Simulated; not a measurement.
# Pt(100) slab, 3 layers: a soft mode frozen in

Aim: this structure of Pt(100) slab, 3 layers is to be tested for unstable modes, and one is followed downhill.

Calculated with an electronic-structure code; DFT PBEsol, scalar-relativistic, plane waves, PAW; PAW set soft_1.

## 1. The starting structure

The cell holds 3 atoms: 3 Pt. Cell: a = 2.655 Å, b = 2.655 Å, c = 31.640 Å, α = 90.0°, β = 90.0°, γ = 90.0°. It derives from Pt. Vacuum lies along c.

## 2. Response at finite wavevector

The cell comes from relaxations at this level that are not shown. Stability and thermal properties need the whole zone. Linear response on a 4×4×1 q mesh gives force constants as far as a supercell of that size would.

input.yaml reads:

```yaml
crystal:
  lattice:
    - [1.877470903, 1.877470903, 0.0]
    - [-1.877470903, 1.877470903, 0.0]
    - [0.0, 0.0, 31.63998352]
  atoms:
    - { symbol: Pt, position: [0.0, 0.0, 0.2031478539] }
    - { symbol: Pt, position: [0.5, 0.5, 0.2673831987] }
    - { symbol: Pt, position: [0.0, 0.0, 0.3316185435] }
  periodic: [true, true, false]
kpoints:
  mp_grid: { grid: [16, 16, 1] }
hamiltonian:
  xc: pbesol
  pseudopotentials: { kind: paw, paw: { folder: soft_1 }, xc_functional: pbe }
scf:
  occupations: { method: methfessel_paxton, width: 0.2 }
output:
  eigenvalues: true
phonons:
  method: dfpt
  qmesh: [4, 4, 1]
  temperatures: { t_max: 1000, t_step: 50 }
  qpath:
    path: [[0.0, 0.0, 0.0], [0.0, 0.5, 0.0], [0.5, 0.5, 0.0], [0.0, 0.0, 0.0]]
    npoints: 10
```

Started as:

```bash
> dft run input.yaml --threads 8 --pin off --max-ram 16384MiB --backend cpu --events-out ev --progress --plain --runs-dir out
```

Numbers of over 12 decimals in the logs are rounded to 6 here.

Output:

```text
Warning: crystal.symmetry: narrowed to the stabiliser of the run's FFT grids — unitary ops 16 → 8. A phonons.method: dfpt run fills in the rows of the dynamical matrix that it does not solve by its symmetry operations, which is exact only for operations that map its FFT grids onto themselves: filled in by any other, the frequencies could depend on the order in which like atoms are typed, or, by more than the grids' own error, on where the crystal sits among the grids' points. Excluded: 8 operations. The run can therefore solve more perturbations, solve them on more k-points, or both, and cost more. [rest of the remark cut]
Engine: dft, aarch64-unknown-linux-gnu
Pseudopotentials: kind: paw
Pseudopotential: Pt, paw, valence charge 18, recommended cutoff 420 eV (normal), soft_1/Pt.paw
Functional definition: PBEsol
  exchange = pbesol_x
  correlation = pbesol_c
Crystal: 3 atoms, lattice volume = 223.055 Å³
Basis set: ecut = 420 eV, 4365 PW (Γ), exchange–correlation on 36×36×432 points (8 copies of the dense FFT grid, shifted against one another)
Bands: 33, of which v1, the nominal top of the filled ones, is band 27 counted from 1 (26 counted from 0)
Symmetry: 16 space group operations
k-points: 45 of 256 (irreducible under 8 space group operations)
Non-local potential: Pt, projectors of the file, l = 0: 3, l = 1: 2, l = 2: 2, l = 3: 1
PAW form: soft (Blöchl's): semilocal exchange-correlation on the pseudo side does not see the compensation charge
PAW frozen core: Pt, regenerated for the run's functional, and the local potential with it (the file was generated under x = pbe(κ = 0.804, μ = 0.219515), c = pbe(β = 0.066725))
PAW one-centre angular grid: Pt, 590 points (default); XC on 64 Gauss nodes
Initial density: superposition of atomic densities (neutral atoms: chi_scale 0, normalization atom)
Initial wavefunctions: pseudopotential atomic-orbital guess
Functional: x = pbesol(κ = 0.804, μ = 0.123457), c = pbesol(β = 0.046)
SCF iter   1: F=—  HF=-37155.349055 eV  |F-HF|=—  |Δ(HF+E_count)|=         —  Δρ=4.34e-2  dr2=4.68e0  ethr=3.10e-3  ⟨swp⟩=13.4  Hψ=11150  notcnv=0
preconditioner: auto → LDOS  [metal: Δε(μ)=0.013 eV  Ē_g=7.561 eV  σ=0.200 eV  W_gap=0.05  n_scr=20 (ndim 8)  ℏωp=13.6 eV  f_vac=0.747  D(μ)=5.12/eV (n_scr^D=20)  β→1.0]
SCF iter   2: F=—  HF=-37155.013670 eV  |F-HF|=—  |Δ(HF+E_count)|=   3.35e-1  S|Δr|=    0.00e0  Δρ=3.49e-2  dr2=2.66e0  ethr=3.10e-3  ⟨swp⟩=3.6  Hψ=4350  notcnv=0  defer=28
SCF iter   3: F=—  HF=-37154.145806 eV  |F-HF|=—  |Δ(HF+E_count)|=   8.68e-1  S|Δr|=    0.00e0  Δρ=5.63e-3  dr2=1.05e-1  ethr=3.10e-3  ⟨swp⟩=3.1  Hψ=3979  notcnv=0  defer=32
SCF iter   4: F=—  HF=-37154.147815 eV  |F-HF|=—  |Δ(HF+E_count)|=   2.01e-3  S|Δr|=    0.00e0  Δρ=2.57e-3  dr2=6.28e-2  ethr=1.94e-4  ⟨swp⟩=3.1  Hψ=3420  notcnv=0  defer=32
SCF iter   5: F=—  HF=-37154.143034 eV  |F-HF|=—  |Δ(HF+E_count)|=   4.78e-3  S|Δr|=    0.00e0  Δρ=1.67e-3  dr2=1.19e-2  ethr=1.16e-4  ⟨swp⟩=2.6  Hψ=2145  notcnv=0  defer=32
SCF iter   6: F=—  HF=-37154.143060 eV  |F-HF|=—  |Δ(HF+E_count)|=   2.65e-5  S|Δr|=    0.00e0  Δρ=8.07e-4  dr2=7.09e-4  ethr=2.21e-5  ⟨swp⟩=3.7  Hψ=3291  notcnv=0  defer=32
SCF iter   7: F=—  HF=-37154.142791 eV  |F-HF|=—  |Δ(HF+E_count)|=   2.69e-4  S|Δr|=    0.00e0  Δρ=2.96e-4  dr2=9.17e-5  ethr=1.31e-6  ⟨swp⟩=4.1  Hψ=3755  notcnv=0  defer=32
SCF iter   8: F=—  HF=-37154.142818 eV  |F-HF|=—  |Δ(HF+E_count)|=   2.72e-5  S|Δr|=    0.00e0  Δρ=1.69e-4  dr2=5.13e-5  ethr=1.70e-7  ⟨swp⟩=3.4  Hψ=3480  notcnv=0  defer=32
SCF iter   9: F=—  HF=-37154.142812 eV  |F-HF|=—  |Δ(HF+E_count)|=   6.45e-6  S|Δr|=    0.00e0  Δρ=6.00e-5  dr2=4.45e-6  ethr=9.49e-8  ⟨swp⟩=2.8  Hψ=3077  notcnv=0  defer=32
SCF iter  10: F=—  HF=-37154.143027 eV  |F-HF|=—  |Δ(HF+E_count)|=   2.16e-4  S|Δr|=    0.00e0  Δρ=1.45e-5  dr2=3.97e-7  ethr=8.25e-9  ⟨swp⟩=3.0  Hψ=3479  notcnv=0  defer=32
SCF iter  11: F=—  HF=-37154.143027 eV  |F-HF|=—  |Δ(HF+E_count)|=   5.91e-8  S|Δr|=    0.00e0  Δρ=8.45e-7  dr2=1.78e-9  ethr=7.35e-10  ⟨swp⟩=4.1  Hψ=3873  notcnv=0  defer=32
SCF iter  12: F=—  HF=-37154.143027 eV  |F-HF|=—  |Δ(HF+E_count)|=   3.97e-9  S|Δr|=    0.00e0  Δρ=2.61e-7  dr2=2.25e-10  ethr=3.29e-12  ⟨swp⟩=4.1  Hψ=4056  notcnv=0  defer=32
SCF iter  13: F=—  HF=-37154.143027 eV  |F-HF|=—  |Δ(HF+E_count)|=   2.42e-9  S|Δr|=    0.00e0  Δρ=7.05e-8  dr2=1.06e-11  ethr=1.00e-12  ⟨swp⟩=3.5  Hψ=3085  notcnv=0  defer=32
SCF iter  14: F=-37154.143027 eV  HF=-37154.143027 eV  |F-HF|=1.46e-11  |Δ(HF+E_count)|=  8.73e-11  S|Δr|=    0.00e0  Δρ=1.60e-8  dr2=6.49e-13  ethr=1.00e-12  ⟨swp⟩=23.1  Hψ=12395  notcnv=0
SCF 1 converged in 14 iterations: F = -37154.143027 eV  dr2 = 6.49e-13
  greatest PAW one-centre occupation: 1.000 electrons in one spin orbital (limit 2), on the Pt atom at site 1 (counted from 0), in its partial waves of l = 0
phonons: the bands overlap, so this run is a metal and interpolates without the dipole-dipole term. If the crystal is really an insulator or semiconductor, its LO-TO splitting is missing
NSCF: frozen V_eff on 45 k-points
NSCF: frozen V_eff on 73 k-points
DFPT response loops at q = (0, 0, 0) (fractional): preconditioner auto → none (partly filled bands, converged f_vac=0.747); β = 0.50; Broyden in place of MSR1
NSCF: frozen V_eff on 512 k-points
DFPT response loops at q = (0, 0.25, 0) (fractional): mixed as the last ones told, above
NSCF: frozen V_eff on 260 k-points
DFPT response loops at q = (0, -0.5, 0) (fractional): mixed as the last ones told, above
NSCF: frozen V_eff on 272 k-points
DFPT response loops at q = (0.25, 0.25, 0) (fractional): mixed as the last ones told, above
NSCF: frozen V_eff on 512 k-points
DFPT response loops at q = (0.25, -0.5, 0) (fractional): mixed as the last ones told, above
NSCF: frozen V_eff on 146 k-points
DFPT response loops at q = (-0.5, -0.5, 0) (fractional): mixed as the last ones told, above
SCF converged after 14 iterations
Stability not checked: this state was not tested for a lower state beside it, because cold or Methfessel-Paxton smearing, or corrected tetrahedra, fill the levels in a way that the test cannot read (fill_not_monotonic; see scf.lower_state_search)
Free energy (F): -37154.143027 eV
Harris-Foulkes:  -37154.143027 eV  (|F-HF|=1.46e-11)
Internal energy: -37154.142997 eV  (E = F + TS)
E sigma→0 (E₀):  -37154.143020 eV
Entropy (-TS):   -0.000031 eV (-0.010 meV/atom)
Fermi energy:    -5.902474 eV
--- Per-component energies (eV) ---
  E_band       = -1951.784981
  E_kinetic    = 1791.448088
  E_local      = -226729.300778  (includes V_loc(G=0)·N_el)
  E_nonlocal   = 622.722697
  E_hartree    = 112067.698099
  E_xc         = -691.250630
  E_vxc        = -810.237006  (∫ρ·V_xc dr)
  E_paw        = -28038.558709  (= ΣΔE_a)
  E_vpaw       = -961.817491  (= ΣTr[D̂ρ^β])
  E_aug_tail   = 0.003323  (compensation charges beyond the density's cutoff)
  E_ewald      = 103822.233819
  E_core_change = 0.861094  (= ΣΔE_core)
  E_smearing   = -0.000031  (= −TS)
  E_closure    = 0.000000  (closes the sum)
  Σ components = -37154.143027   (vs F -37154.143027, Δ=0.00e0)
--- Band table (eV; the first three rows and the last of 45) ---
  k-point 0: bands = [... 23 lower, -6.9827, -6.6131, -6.5246, -5.8257, -5.6282, -5.6282, -5.5402, -4.5457, ... 2 higher]
  k-point 1: bands = [... 23 lower, -7.1072, -6.5681, -6.1127, -6.0895, -5.9841, -5.6278, -5.5568, -3.9617, ... 2 higher]
  k-point 2: bands = [... 23 lower, -7.3866, -6.7140, -6.5333, -6.2688, -5.8406, -5.5112, -5.4717, -3.0038, ... 2 higher]
  k-point 44: bands = [... 23 lower, -6.0732, -4.7971, -4.2921, -4.2911, -1.7008, -1.7008, 1.8388, 1.8388, ... 2 higher]
--- Phonons (Γ-DFPT): 6 representative perturbations + reference (Σ response iterations 32) ---
  ASR residual: 7.186e-5 → 0.000e0 eV/Å²; symmetrization residual: 7.892e-5 eV/Å²
  The last average, over the group as it would stand without the narrowing to the FFT grids, took up to 1.956e-5 eV/Å² of the zone centre's force constants
  ASR residual per site (eV/Å²): 7.19e-5 6.49e-5 3.27e-5
  Γ frequencies (cm⁻¹): 0.00 0.00 0.00 48.53 48.53 103.47 105.01 105.01 169.13
--- Phonons (arbitrary-q DFPT): 6 irreducible q on the 4×4×1 mesh ---
  q = [0.0000, 0.0000, 0.0000] (star 1, of the zone-centre solve; hermiticity 1.15e-5, symmetrization 7.26e-13, taken by the last average 1.43e-6): -0.00 -0.00 0.00 48.53 48.53 103.47 105.01 105.01 169.13
  q = [0.0000, 0.2500, 0.0000] (star 4, 6 solved perturbations in 1200 linear systems a pass and spin channel, the states on 256 of 256 k-point pairs; hermiticity 1.15e-5, symmetrization 5.74e-10, taken by the last average 1.67e-6): 25.96 41.20 55.83 70.23 100.03 101.99 123.64 160.20 162.64
  q = [0.0000, -0.5000, 0.0000] (star 2, 6 solved perturbations in 633 linear systems a pass and spin channel, the states on 130 of 256 k-point pairs; hermiticity 3.36e-6, symmetrization 4.52e-10, taken by the last average 1.13e-6): 36.04 48.68 74.41 76.22 88.78 91.53 160.99 180.49 207.74
  q = [0.2500, 0.2500, 0.0000] (star 4, 9 solved perturbations on 136 of 256 k-point pairs; hermiticity 6.99e-6, symmetrization 1.25e-9, taken by the last average 1.25e-6): 56.64 73.84 98.72 103.04 112.09 119.23 144.27 154.18 164.23
  q = [0.2500, -0.5000, 0.0000] (star 4, 6 solved perturbations in 1200 linear systems a pass and spin channel, the states on 256 of 256 k-point pairs; hermiticity 4.19e-6, symmetrization 7.92e-10, taken by the last average 9.41e-7): 52.90 77.45 99.99 103.44 109.82 127.64 165.02 166.86 205.01
  q = [-0.5000, -0.5000, 0.0000] (star 1, 6 solved perturbations in 354 linear systems a pass and spin channel, the states on 73 of 256 k-point pairs; hermiticity 6.66e-6, symmetrization 1.08e-9, taken by the last average 7.57e-7): -41.21 60.10 103.68 141.95 141.95 152.22 152.22 193.44 193.44
  sum rule: each row above includes the acoustic sum rule's correction from the zone centre's row sums; it moved no ω² by more than (0.32 cm⁻¹)²
  mesh force constants: q→R imaginary residual 1.87e-18; ASR residual 7.186e-5 → 0.000e0 eV/Å²; symmetrization residual 1.066e-14 eV/Å²
  interpolated dispersion: 31 rows × 9 modes
  density of states and harmonic sums: on the 24×24×1 q-mesh, interpolated from the force constants of a 4×4×1 supercell (no non-analytic term)
  largest difference from the sums on the solved wave vectors: F 5.83e-2 eV, S 7.56e-5 and C_V 1.74e-5 eV/K
  zero-point energy: 0.060564 eV/cell   skipped modes (ω ≤ 0): 9, of them read as no rigid motion or as one in doubt: 6 (4.340e-2 modes/cell left out, lowest -41.21 cm⁻¹)   left out of the sums: 5.40e-3 of the cell's modes: C_V's classical limit lies that fraction below 3 k_B per atom; for a crystal, a wire or a layer, F and S can be off by more, and a phonons.interpolated_qmesh denser along its periods is the remedy for the sampling
```

It took 9.7 min on 8 threads of Arm Neoverse V2, shared host; peak memory 3.7 GiB.

Numbers from this step:

```yaml
gap_on_the_k_mesh: 0 eV
sum_rule_residual_before_enforcement: 7.19e-5 eV/Å²
lowest_frequency_on_the_path: -41.21 cm⁻¹
point_group: 4/mmm
highest_frequency_on_the_path_or_at_a_solved_wavevector: 207.9 cm⁻¹
area_per_atom: 2.35 Å²
highest_optical_mode_at_the_zone_centre_no_lo_to_term: 169.1 cm⁻¹
lowest_optical_zone_centre_mode: 48.53 cm⁻¹
lowest_mode_on_the_q_mesh_acoustic_modes_at_gamma_apart: -41.21 cm⁻¹
```

Frequencies (cm⁻¹) solved at each irreducible wavevector; negative means imaginary. Frequencies by wavevector, by row:

| q in reciprocal lattice units | star | mode 1 | mode 2 | mode 3 | mode 4 | mode 5 | mode 6 | mode 7 | mode 8 | mode 9 |
| --- | --- | --- | --- | --- | --- | --- | --- | --- | --- | --- |
| 0 0 0 | 1 | 0 | 0 | 0 | 48.5 | 48.5 | 103.5 | 105 | 105 | 169.1 |
| 0 0.25 0 | 4 | 26 | 41.2 | 55.8 | 70.2 | 100 | 102 | 123.6 | 160.2 | 162.6 |
| 0 -0.5 0 | 2 | 36 | 48.7 | 74.4 | 76.2 | 88.8 | 91.5 | 161 | 180.5 | 207.7 |
| 0.25 0.25 0 | 4 | 56.6 | 73.8 | 98.7 | 103 | 112.1 | 119.2 | 144.3 | 154.2 | 164.2 |
| 0.25 -0.5 0 | 4 | 52.9 | 77.5 | 100 | 103.4 | 109.8 | 127.6 | 165 | 166.9 | 205 |
| -0.5 -0.5 0 | 1 | -41.2 | 60.1 | 103.7 | 141.9 | 141.9 | 152.2 | 152.2 | 193.4 | 193.4 |

Interpolated from a 4×4×1 q mesh. The phonon branches at the labelled points (cm⁻¹):

| point | branch 1 | branch 2 | branch 3 | branch 4 | branch 5 | branch 6 | branch 7 | branch 8 | branch 9 |
| --- | --- | --- | --- | --- | --- | --- | --- | --- | --- |
| Γ | 0 | 0 | 0 | 48 | 48 | 104 | 105 | 105 | 169 |
| halfway | 26 | 41 | 56 | 70 | 100 | 102 | 124 | 160 | 163 |
| X | 36 | 49 | 74 | 76 | 89 | 92 | 161 | 180 | 208 |
| halfway | 53 | 77 | 100 | 103 | 110 | 128 | 165 | 167 | 205 |
| M | -41 | 60 | 104 | 142 | 142 | 152 | 152 | 193 | 193 |
| halfway | 57 | 74 | 99 | 103 | 112 | 119 | 144 | 154 | 164 |
| Γ | 0 | 0 | 0 | 48 | 48 | 104 | 105 | 105 | 169 |

The phonon branches as a text plot (rows in cm⁻¹):

```
    203 |            *****************
    192 |           *                 **********
    182 |              *******        *      *****
    172 |****     *****       ********          ****          ***
    161 |    *******   ***************            ************
    151 |      *    ***               *******************
    140 |         **              ****************  ***  **
    130 |    **                  *  ***         ****   **  ***
    120 |  **   **             ** **              *****  **   **
    109 |*******                 *                  *****  ******
     99 |****************   *******************************   ***
     89 |      *     ************                      **  ***
     78 |    **   ******************                ***  **
     68 |  **  ***   ****     *     ***    *********   *******
     57 | *  ********     ********     ****     **  ***  **   **
     47 |****     ** *****  **    **                   **  ***  *
     37 |      ***  ********                             **
     26 | *  *******                **       ***              **
     16 |  ****                                            ***
      6 | *                                                   **
     -5 |*                                                      *
    -15 |
    -26 |                             *
    -36 |                              ******
         Γ               X               M                      Γ
```

Symmetry leaves 6 wavevectors to solve. The lowest mode among them, the acoustic zeros apart, lies at q = (-0.5, -0.5, 0) and is imaginary, 41.2i cm⁻¹, so the energy falls along it.

## 3. The mode frozen in, largest atomic shift 0 Å

The mode followed lies at q = (-0.5, -0.5, 0) with frequency 41.2i cm⁻¹, the softest among the wavevectors solved. At small amplitude the distorted cell has space group no. 123 by a symmetry search on the positions. The undistorted cell that holds it gives the zero of energy on the same k mesh.

System of this step: Pt(100) slab, 3 layers. The cell holds 6 atoms: 6 Pt. Cell: a = 3.755 Å, b = 3.755 Å, c = 31.640 Å, α = 90.0°, β = 90.0°, γ = 90.0°. It derives from Pt. Vacuum lies along c.

input.yaml, the sections that differ from step 2:

```yaml
crystal:
  lattice:
    - [0.0, -3.7549418061, 0.0]
    - [-3.7549418061, 0.0, 0.0]
    - [0.0, 0.0, -31.63998352]
  atoms:
    - { symbol: Pt, position: [0.0, 0.0, 0.7968521461] }
    - { symbol: Pt, position: [0.5, 0.5, 0.7968521461] }
    - { symbol: Pt, position: [1.0, 0.5, 0.7326168013] }
    - { symbol: Pt, position: [0.5, 0.0, 0.7326168013] }
    - { symbol: Pt, position: [0.0, 0.0, 0.6683814565] }
    - { symbol: Pt, position: [0.5, 0.5, 0.6683814565] }
  periodic: [true, true, false]
kpoints:
  mp_grid: { grid: [10, 10, 1] }
output:
  forces: true
  stress: true
  eigenvalues: true
# hamiltonian, scf: as in step 2
# phonons: removed
```

Output:

```text
[...]
Crystal: 6 atoms, lattice volume = 446.111 Å³
Basis set: ecut = 420 eV, 8673 PW (Γ), exchange–correlation on 54×54×432 points (8 copies of the dense FFT grid, shifted against one another)
Bands: 65, of which v1, the nominal top of the filled ones, is band 54 counted from 1 (53 counted from 0)
Symmetry: 32 space group operations
[...]
k-points: 21 of 100
[...]
k-point 1: bands = [... 50 lower, -5.9764, -5.8209, -5.6410, -5.6083, -5.1996, -4.7196, -4.5975, -3.8182, ... 7 higher]
  k-point 2: bands = [... 50 lower, -6.2311, -6.0764, -6.0050, -5.7131, -5.4901, -5.3182, -5.0602, -4.0843, ... 7 higher]
  k-point 20: bands = [... 50 lower, -6.1859, -6.1859, -5.8813, -5.8813, -5.2429, -5.2429, -3.7864, -3.7864, ... 7 higher]
  ° read free of the cell's end (the report's vacuum.weakly_bound_levels)
[key lines of the parts left out:]
SCF converged after 10 iterations
Free energy (F): -74308.325300 eV
Fermi energy:    -5.911402 eV
P = ½ c Tr σ = 0.0526 N/m
```

The job ended after 7.4 s (8 threads; peak memory 1.6 GiB).

This step gave:

```yaml
energy_from_the_undistorted_cell: 0 meV/atom
```

## 4. The mode frozen in, largest atomic shift 0.04 Å

The atoms are moved along the unstable eigenvector, the largest shift by 0.04 Å, with the cell fixed.

input.yaml, the sections that differ from step 3:

```yaml
crystal:
  lattice:
    - [0.0, -3.7549418061, 0.0]
    - [-3.7549418061, 0.0, 0.0]
    - [0.0, 0.0, -31.63998352]
  atoms:
    - { symbol: Pt, position: [0.0, 0.0, 0.7955879229] }
    - { symbol: Pt, position: [0.5, 0.5, 0.7981163693] }
    - { symbol: Pt, position: [1.0, 0.5, 0.7326168013] }
    - { symbol: Pt, position: [0.5, 0.0, 0.7326168013] }
    - { symbol: Pt, position: [0.0, 0.0, 0.6696456797] }
    - { symbol: Pt, position: [0.5, 0.5, 0.6671172333] }
  periodic: [true, true, false]
# kpoints, hamiltonian, scf, output: as in step 3
```

Output:

```text
[...]
Crystal: 6 atoms, lattice volume = 446.111 Å³
Basis set: ecut = 420 eV, 8673 PW (Γ), exchange–correlation on 54×54×432 points (8 copies of the dense FFT grid, shifted against one another)
Bands: 65, of which v1, the nominal top of the filled ones, is band 54 counted from 1 (53 counted from 0)
Symmetry: 16 space group operations
[...]
k-points: 21 of 100
[...]
k-point 2: bands = [... 50 lower, -6.2190, -6.0549, -6.0000, -5.7481, -5.4757, -5.2764, -5.0632, -4.0731, ... 7 higher]
  k-point 20: bands = [... 50 lower, -6.2598, -6.0783, -5.8902, -5.8902, -5.2149, -5.2149, -3.9301, -3.6500, ... 7 higher]
  ° read free of the cell's end (the report's vacuum.weakly_bound_levels)
  °? not known for the slab's own: over its row's bound_up_to_ev there, or no deeper under its free states than its continued_xc_part_ev in size
[key lines of the parts left out:]
SCF converged after 11 iterations
Free energy (F): -74308.324528 eV
Fermi energy:    -5.903525 eV
P = ½ c Tr σ = 0.0108 N/m
```

The job ended after 7.9 s (8 threads; peak memory 1.6 GiB).

This step gave:

* energy from the undistorted cell: -0.103 meV/atom

The energy, extrapolated to zero smearing, is -0.10 meV/atom against the undistorted cell.

## 5. Energy along the mode, all amplitudes (two of the runs are shown above)

An imaginary frequency means negative curvature, so the energy should fall and then rise again as anharmonic terms take over.

This step gave:

| Property | Result |
| --- | --- |
| depth at the lowest point sampled | 0.103 meV/atom |
| largest atomic shift at that point | 0.04 Å |

Energy from the parent against largest atomic shift:

| largest atomic shift (Å) | energy from the parent (meV/atom) |
| --- | --- |
| 0.0000 | 0 |
| 0.0400 | -0.103 |
| 0.0800 | 1.64 |
| 0.1400 | 18.4 |

Displacement at unit largest shift by atom:

| atom | x (Å) | y (Å) | z (Å) | size |
| --- | --- | --- | --- | --- |
| Pt1 | 0.00 | 0.00 | 1.00 | 1.00 |
| Pt2 | 0.00 | 0.00 | -1.00 | 1.00 |
| Pt3 | 0.00 | 0.00 | 0.00 | 0.00 |
| Pt4 | 0.00 | 0.00 | 0.00 | 0.00 |
| Pt5 | 0.00 | 0.00 | -1.00 | 1.00 |
| Pt6 | 0.00 | 0.00 | 1.00 | 1.00 |

The lowest of the steps tried is at 0.04 Å, 0.103 meV/atom below the parent; the bottom of the well need not coincide with a step.

(Part 1 of 2 ends here.)

[Logs are printed without paths, hosts, clocks, repeated set-up lines and the standing remarks that a program may print on its own settings, such as how far it seeks lower states.]

[Hosts, paths, dates, database ids (printed as entryN), source tags and the programs' standing remarks are cut or masked in the printed files.]
